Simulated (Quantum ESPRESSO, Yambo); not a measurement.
An input for Quantum ESPRESSO 7.5 (BaBr2 (1T monolayer)):

```
&control
  calculation = 'scf'
  prefix = 'x'
  outdir = 'o'
  pseudo_dir = 'pseudo'
/
&system
  ibrav = 0
  nat = 3
  ntyp = 2
  ecutwfc = 76.0
  nbnd = 27
  force_symmorphic = .true.
/
&electrons
  conv_thr = 1e-10
  electron_maxstep = 80
  mixing_beta = 0.5
/
ATOMIC_SPECIES
  Ba 137.33 Ba.upf
  Br 79.904 Br.upf
CELL_PARAMETERS angstrom
  4.9675315101 -0.0000000000 0.0000000000
  -2.4837657550 4.3020084819 0.0000000000
  0.0000000000 0.0000000000 17.0000000000
ATOMIC_POSITIONS crystal
  Ba 0.0000000000 0.0000000000 0.5000000000
  Br 0.3333333333 0.6666666667 0.5907290675
  Br 0.6666666667 0.3333333333 0.4092709325
K_POINTS automatic
  9 9 1 0 0 0
```

```sh
OMP_NUM_THREADS=1 mpirun -n 4 pw.x -nk 4 -in pw.in > pw.out
```

How long will it take on 4 MPI ranks of Arm Neoverse V2, shared host, and how much memory?

It took 45 s; on shared hardware allow 23 s to 90 s. Peak host memory was 1.0 GiB.

[Paths, hosts, dates, memory and timing lines, banners, echoed tables and standing remarks are left out of the program output.]

[Logs are printed without paths, hosts, clocks, repeated set-up lines and the standing remarks that a program may print on its own settings, such as how far it seeks lower states.]

[Runs of the session that timed out or met a known fault of the program may be left out.]

[Hosts, paths, dates, database ids (printed as entryN), source tags and the programs' standing remarks are cut or masked in the printed files.]
